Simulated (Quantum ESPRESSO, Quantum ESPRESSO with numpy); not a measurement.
Entries from a set of simulations; values are calculated unless marked as measured.

```cif
data_gef2
_symmetry_space_group_name_H-M 'Fm-3m'
_symmetry_Int_Tables_number 225
_cell_length_a 5.3649
_cell_length_b 5.3649
_cell_length_c 5.3649
_cell_angle_alpha 90.000
_cell_angle_beta 90.000
_cell_angle_gamma 90.000
_cell_volume 154.41
loop_
_atom_site_label
_atom_site_type_symbol
_atom_site_symmetry_multiplicity
_atom_site_Wyckoff_symbol
_atom_site_fract_x
_atom_site_fract_y
_atom_site_fract_z
_atom_site_occupancy
Ge1 Ge 4 a 0.00000 0.00000 0.00000 1
F1 F 8 c 0.25000 0.75000 0.75000 1
_calc_subject 'GeF2 (invented, fluorite type): band edges, effective masses and transport'
_calc_method 'DFT LDA, scalar-relativistic, plane waves, GBRV ultrasoft pseudopotentials'
_calc_program 'Quantum ESPRESSO 7.5 and Quantum ESPRESSO with numpy post-processing'
_calc_settings_of_one_run 'cutoff 45 Ry, 8×8×8 k-mesh, fixed occupations, SCF threshold 1.00e-11 Ry'
_calc_cost '8 runs, 44 s in all on 4 MPI ranks of Arm Neoverse V2, shared host (the runs of this entry)'
_calc_notes 'The structure was built from a prototype and need not be the compound’s stable phase. Semilocal functionals usually give gaps that are too small, and light masses that are too light along with them. Spin–orbit coupling is left out, which can shift and split bands of the heavier elements. The structure was built on a prototype and is not known to exist; its stability against other structures was not tested. A zone-centre mode is imaginary: this structure is unstable and would distort.'
_calc_gap '3.662 eV, indirect'
_calc_valence_band_maximum 'L'
_calc_conduction_band_minimum 'Γ–X at 0.80'
_calc_electron_masses_m '0.516, 0.516, 2.28'
_calc_electron_valleys '6'
_calc_hole_masses_m '0.833, 17.7, 17.7'
_calc_hole_valleys '4'
_calc_seebeck_coefficient_at_300_k_n_type_1e19_cm_minus3_x_y_z '-431, -431, -431 µV/K'
_calc_seebeck_coefficient_at_300_k_p_type_1e19_cm_minus3_x_y_z '691, 691, 691 µV/K'
```

[Launcher and loader lines and one remark on files are left out of these logs.]

[Logs are printed without paths, hosts, clocks, repeated set-up lines and the standing remarks that a program may print on its own settings, such as how far it seeks lower states.]

[Hosts, paths, dates, database ids (printed as entryN), source tags and the programs' standing remarks are cut or masked in the printed files.]
